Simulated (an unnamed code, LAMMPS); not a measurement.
# Glassy 85GeO2-15Li2O (mol %) (78 atoms): a short ab initio trajectory, part 2 of 2

Wanted: a short trajectory of glassy 85GeO2-15Li2O (mol %) (78 atoms) with its pair distributions.

unnamed code; Kohn-Sham DFT, r2SCAN, PAW (set soft_2), plane waves.

The cell: 22 Ge, 8 Li and 48 O. The quench rate of 300 K/ps is orders of magnitude faster than experiment. The network of bonds at the start is that of the classical potential that made the cell. The Brillouin zone is sampled at Γ only, in a cell whose shortest periodic width is 10 Å.

So far. Step 3 (Dynamics started at 600 K): Over the second half of 117 fs the temperature averages 706 K, falling from about 766 to 623 K (means over the first and last quarter of that half). The conserved energy stays within 0.062 meV/atom, peak to peak. From first frame to last Li has the largest mean square displacement, 0.69 Å² at the end; the farthest move is 1.30 Å. The mean temperature of 706 K lies well off the 600 K of the input: without a thermostat, the energy that the start releases heats the cell.

**4. Distances and neighbours late in the run**

The g(r) is a mean over the second half; what follows it is taken at the last frame.

Density 3.54 g/cm³, 14.55 Å³ an atom.

Mean of 16 frames. g(r), total and by pair (bins of 0.2 Å):

```tsv
r (Å)	total	O-O	O-Ge	O-Li	Ge-Ge	Ge-Li	Li-Li
1.50	0.02	0.00	0.01	0.09	0.00	0.00	0.00
1.70	3.24	0.00	9.02	0.95	0.00	0.00	0.00
1.90	1.45	0.00	3.19	2.69	0.00	0.00	0.00
2.10	0.36	0.00	0.26	2.17	0.00	0.00	0.00
2.30	0.20	0.11	0.00	1.25	0.00	0.00	0.00
2.50	0.43	0.77	0.07	0.83	0.00	0.02	0.69
2.70	1.16	2.63	0.09	0.56	0.16	0.82	0.48
2.90	1.39	2.80	0.19	0.64	0.23	2.47	1.33
3.10	1.10	1.62	0.26	0.53	1.72	3.37	0.83
3.30	1.05	0.96	0.47	0.76	3.81	1.79	1.57
3.50	0.94	0.72	0.79	1.34	1.42	1.84	0.80
3.70	0.76	0.48	0.92	1.21	0.45	1.05	0.76
3.90	0.84	0.52	1.19	1.17	0.46	0.66	0.47
4.10	1.03	0.48	1.69	1.43	0.50	0.66	0.21
4.30	1.08	0.55	1.76	1.09	0.81	0.80	0.75
4.50	1.17	0.94	1.58	1.11	0.84	0.88	0.61
4.70	1.06	1.07	1.11	1.31	0.89	0.55	0.47
4.90	1.01	1.31	0.81	0.76	1.01	0.56	1.83
5.10	0.94	1.23	0.70	0.77	0.86	0.94	0.88
```

Bonds by pair of elements; cutoffs follow the first minimum of g(r), held within bounds set by covalent radii, and pairs that aren't listed don't count as bonded:

```tsv
pair A-B	cutoff (Å)	bonds	mean length (Å)	spread (Å)	shortest (Å)	B about A	A about B
O-Ge	2.27	92	1.78	0.087	1.63	1.92	4.18
O-Li	2.43	24	2.03	0.193	1.68	0.5	3
```

The cutoff for O-Li falls short of the minimum of g(r), so counts run low and odd coordinations can be artefacts.

How many atoms have how many bonded neighbours:

```tsv
element	mean	2	3	4	5
Ge	4.18	0	0	18	4
Li	3	1	6	1	0
O	2.42	31	14	3	0
```

Bond angles, per cent of each kind in bins of 5°:

```tsv
angle (°)	O-Ge-O	Ge-O-Ge	Ge-O-Li	O-Li-O
65–70	0.0	0.0	0.0	4.0
70–75	0.0	0.0	0.0	8.0
75–80	1.4	0.0	0.0	4.0
80–85	2.7	0.0	2.3	16.0
85–90	5.4	0.0	4.7	4.0
90–95	3.4	2.3	7.0	0.0
95–100	14.2	2.3	25.6	0.0
100–105	15.5	0.0	11.6	12.0
105–110	20.9	2.3	7.0	8.0
110–115	12.2	0.0	7.0	4.0
115–120	8.1	6.8	9.3	16.0
120–125	6.8	13.6	4.7	12.0
125–130	3.4	11.4	9.3	0.0
130–135	0.7	13.6	0.0	0.0
135–140	1.4	6.8	4.7	4.0
140–145	0.7	11.4	2.3	4.0
145–150	0.0	6.8	2.3	0.0
150–155	0.0	6.8	0.0	0.0
155–160	0.7	6.8	2.3	4.0
160–165	0.7	6.8	0.0	0.0
165–170	1.4	2.3	0.0	0.0
170–175	0.0	0.0	0.0	0.0
175–180	0.7	0.0	0.0	0.0
```

Bond angles (no mean is given where the spread exceeds 20°):

```tsv
angle	count	mean (°)	spread (°)
O-Ge-O	148	108	16.1
Ge-O-Ge	44	136	16.8
Ge-O-Li	43	110	17.3
O-Li-O	25	-	-
Li-O-Li	4	-	-
```

Oxygen atoms by the number of network formers (Si, P, Ge, B, Al, As, Ga) bound to them:

```tsv
network formers bound to O	O atoms	per cent
0	0	0
1	4	8.3
2	44	91.7
```

Network units: each former by its oxygen neighbours and how many of them bridge to another former:

```tsv
former	O neighbours	bridging O	atoms
Ge	4	3	4
Ge	4	4	14
Ge	5	5	4
```

Bond length by coordination (bonds to H left out):

```tsv
element	coordination	atoms	mean bond length (Å)
Ge	4	18	1.77
Ge	5	4	1.85
Li	2	1	1.89
Li	3	6	2.01
Li	4	1	2.17
O	2	31	1.78
O	3	14	1.88
O	4	3	1.99
```

Rings of the network by King's shortest-path rule, up to 12 atoms, one path for each pair of neighbours; H, halogens, alkali and alkaline-earth atoms are left out, and the last column divides by all other atoms, bonded or not:

```tsv
ring size (atoms)	rings	per network atom
4	1	0.014
6	1	0.014
8	6	0.086
10	10	0.143
12	12	0.171
```

For some of the pairs, g(r) has its first main peak near 2.8 Å (O-O), 1.8 Å (O-Ge), 1.9 Å (O-Li), 3.3 Å (Ge-Ge) and 3.1 Å (Ge-Li). The O-Ge-O angle averages 108° with a spread of 16°. 92 % of the oxygens bridge two formers (Ge) and 8 % are non-bridging. The commonest Ge unit has 4 oxygens, 4 of them shared with other formers (14 of 22 atoms). Rings of 12 atoms are the most common (40 % of those counted); sizes run from 4 to 12, where the search stops.

**5. Single point at the last frame**

The last frame is solved once more, with the analyses that the dynamics left out.

input.yaml reads:

```yaml
crystal:
  lattice:
    - [10.43027, 0.0, 0.0]
    - [0.0, 10.43027, 0.0]
    - [0.0, 0.0, 10.43027]
  atoms:
    - { symbol: Ge, position: [0.67305, 0.53258, 0.61855] }
    - { symbol: Ge, position: [0.12913, 0.7906, 0.86495] }
    - { symbol: Ge, position: [0.62105, 0.94685, 0.93138] }
    - { symbol: Ge, position: [0.43102, 0.33454, 0.65352] }
    - { symbol: Ge, position: [0.93718, 0.62053, 0.08808] }
    - { symbol: Ge, position: [0.75344, 0.07325, 0.40089] }
    - { symbol: Ge, position: [0.42895, 0.65275, 0.33446] }
    - { symbol: Ge, position: [0.892, 0.35692, 0.19136] }
    - { symbol: Ge, position: [0.4834, 0.33982, 0.96582] }
    - { symbol: Ge, position: [0.17544, 0.09297, 0.87626] }
    - { symbol: Ge, position: [0.16222, 0.71598, 0.52625] }
    - { symbol: Ge, position: [0.86771, 0.31763, 0.51653] }
    - { symbol: Ge, position: [0.43409, 0.03954, 0.70483] }
    - { symbol: Ge, position: [0.65597, 0.18134, 0.13947] }
    - { symbol: Ge, position: [0.1829, 0.43666, 0.15497] }
    - { symbol: Ge, position: [0.57753, 0.82781, 0.52271] }
    - { symbol: Ge, position: [0.24275, 0.06116, 0.17375] }
    - { symbol: Ge, position: [0.98725, 0.8693, 0.28723] }
    - { symbol: Ge, position: [0.99148, 0.35415, 0.78676] }
    - { symbol: Ge, position: [0.71889, 0.45431, 0.92285] }
    - { symbol: Ge, position: [0.36918, 0.79141, 0.05768] }
    - { symbol: Ge, position: [0.17017, 0.43365, 0.48457] }
    - { symbol: Li, position: [0.38996, 0.29497, 0.2391] }
    - { symbol: Li, position: [0.93398, 0.90424, 0.99035] }
    - { symbol: Li, position: [0.60921, 0.66213, 0.06929] }
    - { symbol: Li, position: [0.8234, 0.73999, 0.85446] }
    - { symbol: Li, position: [0.65302, 0.46372, 0.33341] }
    - { symbol: Li, position: [0.10494, 0.22326, 0.30544] }
    - { symbol: Li, position: [0.25134, 0.47941, 0.89475] }
    - { symbol: Li, position: [0.70978, 0.20334, 0.7191] }
    - { symbol: O, position: [0.38892, 0.67992, 0.17263] }
    - { symbol: O, position: [0.78898, 0.61881, 0.00261] }
    - { symbol: O, position: [0.4518, 0.88283, 0.63479] }
    - { symbol: O, position: [0.25388, 0.13519, 0.01783] }
    - { symbol: O, position: [0.28979, 0.7587, 0.90959] }
    - { symbol: O, position: [0.53106, 0.82824, 0.02562] }
    - { symbol: O, position: [0.85238, 0.26746, 0.32779] }
    - { symbol: O, position: [0.09435, 0.5644, 0.07675] }
    - { symbol: O, position: [0.51985, 0.46639, 0.64303] }
    - { symbol: O, position: [0.52237, 0.79316, 0.37081] }
    - { symbol: O, position: [0.09068, 0.9539, 0.90327] }
    - { symbol: O, position: [0.85413, 0.52335, 0.21628] }
    - { symbol: O, position: [0.73466, 0.53517, 0.77275] }
    - { symbol: O, position: [0.05866, 0.21379, 0.85676] }
    - { symbol: O, position: [0.29946, 0.34568, 0.54754] }
    - { symbol: O, position: [0.06088, 0.33378, 0.16951] }
    - { symbol: O, position: [0.93732, 0.76137, 0.17389] }
    - { symbol: O, position: [0.88069, 0.29984, 0.67965] }
    - { symbol: O, position: [0.62611, 0.29792, 0.87374] }
    - { symbol: O, position: [0.38779, 0.34722, 0.83101] }
    - { symbol: O, position: [0.7426, 0.88354, 0.85613] }
    - { symbol: O, position: [0.09468, 0.56579, 0.54944] }
    - { symbol: O, position: [0.66506, 0.68555, 0.55513] }
    - { symbol: O, position: [0.03879, 0.32644, 0.48453] }
    - { symbol: O, position: [0.76473, 0.44974, 0.50047] }
    - { symbol: O, position: [0.87709, 0.39296, 0.91095] }
    - { symbol: O, position: [0.09582, 0.98744, 0.22399] }
    - { symbol: O, position: [0.26979, 0.18331, 0.27633] }
    - { symbol: O, position: [0.62999, 0.15561, 0.30411] }
    - { symbol: O, position: [0.27162, 0.09089, 0.72325] }
    - { symbol: O, position: [0.50413, 0.24461, 0.09546] }
    - { symbol: O, position: [0.06126, 0.79831, 0.42564] }
    - { symbol: O, position: [0.49815, 0.50438, 0.3453] }
    - { symbol: O, position: [0.77328, 0.2858, 0.08684] }
    - { symbol: O, position: [0.99014, 0.73227, 0.92379] }
    - { symbol: O, position: [0.09763, 0.47299, 0.7543] }
    - { symbol: O, position: [0.66909, 0.96619, 0.49887] }
    - { symbol: O, position: [0.86236, 0.97333, 0.31673] }
    - { symbol: O, position: [0.21768, 0.46704, 0.32109] }
    - { symbol: O, position: [0.49226, 0.05287, 0.86327] }
    - { symbol: O, position: [0.5623, 0.50046, 0.98584] }
    - { symbol: O, position: [0.15604, 0.79174, 0.68438] }
    - { symbol: O, position: [0.30615, 0.68241, 0.45163] }
    - { symbol: O, position: [0.76572, 0.18115, 0.52494] }
    - { symbol: O, position: [0.50187, 0.17739, 0.62726] }
    - { symbol: O, position: [0.69302, 0.05411, 0.04091] }
    - { symbol: O, position: [0.31993, 0.38008, 0.08314] }
    - { symbol: O, position: [0.33804, 0.92244, 0.15658] }
kpoints:
  mp_grid: { grid: [1, 1, 1] }
hamiltonian:
  xc: r2scan
scf:
  occupations: { method: fermi_dirac, width: 0.05 }
output:
  forces: true
  stress: true
  populations: true
  dos:
    method: { smearing: { sigma: 0.08 } }
    de: 0.1
    projected: { site_lists: { Ge: [Ge], Li: [Li], O: [O] } }
  eigenvalues: true
  write_density: true
  write_potential: true
  volumetric_format: npy
  elf: true
```

Started as:

```bash
dft run input.yaml --threads 4 --pin off --max-ram 8192MiB --backend cpu --events-out ev --progress --plain --runs-dir out
```

Numbers of over 12 decimals in the logs are rounded to 6 here.

What it wrote:

```text
[...]
Crystal: 78 atoms, lattice volume = 1134.715 Å³
Basis set: ecut = 500 eV, 28671 PW (Γ), exchange–correlation on 320×320×320 points (64 copies of the dense FFT grid, shifted against one another)
Bands: 388, of which v1, the nominal top of the filled ones, is band 310 counted from 1 (309 counted from 0)
Symmetry: 1 space group operations
[...]
k-points: 1
[...]
SCF iter   1: F=—  HF=-123600.706832 eV  |F-HF|=—  |Δ(HF+E_count)|=         —  Δρ=9.03e-3  dr2=7.14e-1  dr2_τ=3.74e0  ethr=1.77e-3  ⟨swp⟩=6.0  Hψ=1521  notcnv=0  defer=44
[...]
SCF iter  10: F=-123601.733889 eV  HF=-123601.733888 eV  |F-HF|=9.34e-8  |Δ(HF+E_count)|=   2.62e-7  Δρ=1.53e-6  dr2=3.33e-8  dr2_τ=2.21e-9  ethr=1.61e-11  ⟨swp⟩=14.0  Hψ=3009  notcnv=0
SCF 1 converged in 10 iterations: F = -123601.733889 eV  dr2 = 3.33e-8
[...]
WARN: The input density's exchange-correlation potential varies sharply where the density is thin. Do not read a vacuum level from v_tot or v_xc, or from such a field of the output density. On a cell that repeats whose density bears no net charge and no dipole along the vacuum's axis use v_es (v_loc + v_h of the components); [...]
SCF converged after 10 iterations
Free energy (F): -123601.733889 eV
[...]
Internal energy: -123601.733888 eV  (E = F + TS)
E sigma→0 (E₀):  -123601.733888 eV
Entropy (-TS):   -0.000000 eV (-0.000 meV/atom)
Fermi energy:    4.699303 eV
[...]
--- Forces (eV/Å), atoms counted from 1 ---
  atom   1  Ge     0.09319712    -0.36432052     0.90188438
  atom   2  Ge     1.04864366     0.20475256    -4.05755176
  atom   3  Ge    -3.19323157     1.55914241     1.59127663
  atom   4  Ge    -1.98691775    -2.28192163     1.76564569
  atom   5  Ge    -1.66200013    -0.70686736    -0.99000016
  atom   6  Ge    -1.50691279    -0.01370201    -0.87007390
  atom   7  Ge    -0.26984693     0.06719646     1.19679919
  atom   8  Ge    -0.71329657     0.20148742     0.35841437
  atom   9  Ge     0.97103057     1.89917422    -1.73312379
  atom  10  Ge     0.69302987     2.98245027    -2.07284784
  atom  11  Ge    -0.19305529     0.47211182     1.95638288
  atom  12  Ge     1.23536541    -0.57480870    -2.54085566
  atom  13  Ge    -0.89263338     0.19401065     0.22672798
  atom  14  Ge    -1.09305416    -0.82693654    -0.19222518
[...]
atom  77  O     -0.72340735     1.63691370    -0.72443880
  atom  78  O     -0.65560481     0.68080522    -0.01261141
  max |Σ_I F_I| component: 1.41e-4 eV/Å
--- Stress (GPa, compression-positive) ---
       -1.761442       1.785743       1.639345
        1.785744      -0.875106      -1.273043
        1.639342      -1.273043      -3.270890
  P = ⅓ Tr σ = -1.9691 GPa (-19.691 kbar)
--- Band table (eV) ---
[...]
--- Löwdin populations: 78 sites ---
  site symbol       q [e]
     0     Ge     12.3426
     1     Ge     12.3966
     2     Ge     12.4221
[...]
77      O      6.7754
  spilling = 0.005591 (of n_electrons = 620.000000)
```

Elapsed: 55 s, on 4 threads of Arm Neoverse V1, shared host; peak memory 3.2 GiB; 3.6 min of CPU time.

The program notes that the exchange-correlation potential is rough where the density is thin.

Numbers from this run:

- free energy: -123601.7339 eV
- free energy per atom: -1584.6376 eV/atom
- SCF cycles: 10
- pressure: -1.969 GPa
- r.m.s. force component: 1.074 eV/Å
- longest force: 4.301 eV/Å
- Fermi energy: 4.699 eV
- gap (highest filled to lowest empty level): 1.69 eV
- spilling of the projection: 0.005591

Length of the force by element:

```tsv
element	coordination	atoms	mean length of the force (eV/Å)	spread	least	most
Ge	all	22	2.19	1.06	0.562	4.20
Li	all	8	0.881	0.445	0.227	1.52
O	all	48	1.49	0.720	0.26	4.30
```

Löwdin charges by element (they lack the spilled electrons, 0.044 e an atom on average):

```tsv
element	coordination	atoms	mean charge (e)	spread	least	most
Ge	all	22	1.62	0.0392	1.55	1.69
Li	all	8	0.817	0.0086	0.807	0.835
O	all	48	-0.808	0.0541	-0.971	-0.726
```

States in the cell by windows of 1 eV, zero at the Fermi level; the larger projections on atomic orbitals stand beside the total:

```tsv
from (eV)	to (eV)	total	O p	Ge p	Ge s
-10	-9	10.3	6.3	0.9	2.3
-9	-8	9.9	6.4	1.2	1.7
-8	-7	21.2	15.4	4.6	0.5
-7	-6	26.9	20.2	5.0	0.5
-6	-5	31.0	24.9	3.6	0.5
-5	-4	49.9	44.8	2.6	0.3
-4	-3	66.2	62.7	1.4	0.2
-3	-2	44.6	42.9	0.6	0.1
-2	-1	5.3	5.1	0.1	0.0
-1	0	2.8	2.6	0.1	0.0
0	1	2.0	0.3	0.1	0.8
1	2	1.1	0.3	0.1	0.5
2	3	7.2	1.8	1.1	2.9
3	4	15.7	4.1	2.8	5.8
4	5	11.6	2.6	3.2	3.0
```

The curve was stored every 0.10 eV, coarse against its broadening of 0.08 eV, so these counts are rough.

Between -26 and -10 eV lie 161 more states.

The stored curve holds about 429 of the 620 electrons; the rest, give or take the few that broadening carries across the Fermi level, lie in deeper levels below its range.

The levels nearest the highest filled one (over half full), pooled over k-points and spins:

```tsv
level less the highest filled one (eV)	occupation
-1.27	2
-1.20	2
-0.905	2
-0.820	2
-0.119	2
0	2
1.69	0
2.88	0
3.22	0
3.34	0
3.73	0
3.95	0
```

Electrostatic potential energy in the ac plane at fractional y = 0.450, with atoms of Ge and Li and O within 0.2 Å of it. With pseudopotentials it is smooth inside the atoms' cores, unlike the true potential.

Ten even steps from '0' (-34 eV) to '9' (10 eV), each cell a mean:
```
99999887889988752463102688999
99999853578988887751000465799
99999842478999999862001676799
89999975689999999986445899988
77447998999999999998888999987
73003999999999999999999999987
86226999999988888998899999988
99989999998886213877789999999
99999999999885001664578999999
99988788999988425765578899999
99853247899999999877742588999
98620015899999999988600068899
98620004899999999999720279999
99742136899999999988887899999
99887546999999789865789999999
99997101799997458621479999999
99997101799999788732589999999
99987536899999999877889888889
99863236899999999988999876678
88730003799999999999999876678
88730003789999999999999987778
99863125778999999999999988888
99987678889999998999888999999
99998888999988863587556899999
```
Columns run along a (10.4 Å; values clipped at the 3rd and 97th percentile), rows up along c (10.4 Å). Atoms in or near the plane, at fractional coordinates: Ge at (0.18, 0.15), Ge at (0.72, 0.92), Ge at (0.17, 0.48), Li at (0.65, 0.33), O at (0.52, 0.64), O at (0.76, 0.50), O at (0.22, 0.32).

Valence density in the ac plane at fractional y = 0.450, with atoms of Ge and Li and O within 0.2 Å of it. It is the smooth field of the valence electrons, not physical close to the nuclei.

Values in e/Å³, 13 rows by 16 columns, each cell a mean:
```
 0  0  0  0  0  0  0  0  1  1  1 16  4  1  1  0
 0  0  0  1  2  0  0  0  0  0  1  8  2  1  1  0
 1  3  1  0  0  0  0  0  0  0  0  0  0  0  0  0
 1  3  2  0  0  0  0  0  1  0  0  0  0  0  0  0
 0  0  0  0  0  0  0  2  5  2  0  0  0  0  0  0
 0  0  1  1  0  0  0  0  1  0  0  1  2  0  0  0
 0  1 13  7  0  0  0  0  0  0  0  2  5  1  0  0
 0  0  2  1  0  0  0  0  0  0  0  0  1  0  0  0
 0  0  1  5  2  0  0  1  1  0  4  1  0  0  0  0
 0  0  1  2  1  0  0  0  0  0  0  0  0  1  0  0
 0  0  7 10  0  0  0  0  0  0  0  0  0  1  1  0
 0  0  4  5  1  1  0  0  0  0  0  0  0  0  0  0
 0  0  0  0  0  0  0  0  1  1  0  0  0  0  0  0
```
Columns run along a (10.4 Å), rows up along c (10.4 Å). Atoms in or near the plane, at fractional coordinates: Ge at (0.18, 0.15), Ge at (0.72, 0.92), Ge at (0.17, 0.48), Li at (0.65, 0.33), O at (0.52, 0.64), O at (0.76, 0.50), O at (0.22, 0.32).

Mean Löwdin charges: Ge +1.62, Li +0.82, O -0.81 e (they miss 0.56 % of the electrons, so they add up to more than the cell's charge). The largest share in the top eV of filled states is O p (96 % of the projected weight), and in the lowest eV of empty states Ge s (39 % of the projected weight).

Local excerpt of 10 atoms (numbers count through the whole input) about O46, which bears the longest force; x, y, z are measured from there.

```tsv
atom	x	y	z	distance (Å)	bonds	Löwdin charge (e)	Fx	Fy	Fz (eV/Å)
O46	0.00	0.00	0.00	0.00	3	-0.82	-3.30	-2.76	0.01
Ge15	1.27	1.07	-0.15	1.67	4	1.58	1.56	2.22	0.77
Ge8	-1.76	0.24	0.23	1.79	4	1.55	-0.71	0.20	0.36
Li28	0.46	-1.15	1.42	1.88	3	0.82	-0.59	-0.14	0.97
O38	0.35	2.41	-0.97	2.62	2	-0.79	1.64	-0.53	0.13
O69	1.64	1.39	1.58	2.67	2	-0.80	-0.14	-0.16	-0.15
O37	-2.17	-0.69	1.65	2.82	2	-0.81	0.90	0.58	0.45
O77	2.70	0.48	-0.90	2.89	4	-0.84	-0.72	1.64	-0.72
O58	2.18	-1.57	1.11	2.91	3	-0.97	-0.19	-0.68	0.33
O42	-2.16	1.98	0.49	2.97	2	-0.77	1.27	-1.73	-0.44
```

The column of bonds counts only the pairs O-Ge within 2.27 Å, O-Li within 2.43 Å; other neighbours, such as metal atoms beside each other in a compound, aren't counted, and periodic images can show an atom twice.

**6. What came out**

| Property | Result |
| --- | --- |
| mean temperature, second half | 705.8 K |
| temperature swing, second half | 56.48 K |
| mean pressure, second half | -1.469 GPa |
| slope of the conserved energy against time, by least squares | 0.0388 meV/atom/ps |
| free energy per atom | -1584.6376 eV/atom |
| pressure | -1.969 GPa |
| r.m.s. force component | 1.074 eV/Å |
| gap (highest filled to lowest empty level) | 1.69 eV |
| wall time of the 2 DFT runs | 48 min |

What this shows: Over the second half of 117 fs the temperature averages 706 K, falling from about 766 to 623 K (means over the first and last quarter of that half). The conserved energy stays within 0.062 meV/atom, peak to peak. The mean temperature of 706 K lies well off the 600 K of the input: without a thermostat, the energy that the start releases heats the cell. The run spans 0.12 ps, too short for its means to be equilibrium values. 92 % of the oxygens bridge two formers (Ge) and 8 % are non-bridging. The highest filled and lowest empty levels differ by 1.69 eV (at Γ alone); a semilocal functional tends to put such gaps too low. In a disordered cell it changes from sample to sample, and tail or defect levels can set it.

What to keep in mind: The pressure of -2.0 GPa is that of one thermal frame at a volume set beforehand, without the kinetic term.

[Logs are printed without paths, hosts, clocks, repeated set-up lines and the standing remarks that a program may print on its own settings, such as how far it seeks lower states.]

[Hosts, paths, dates, database ids (printed as entryN), source tags and the programs' standing remarks are cut or masked in the printed files.]
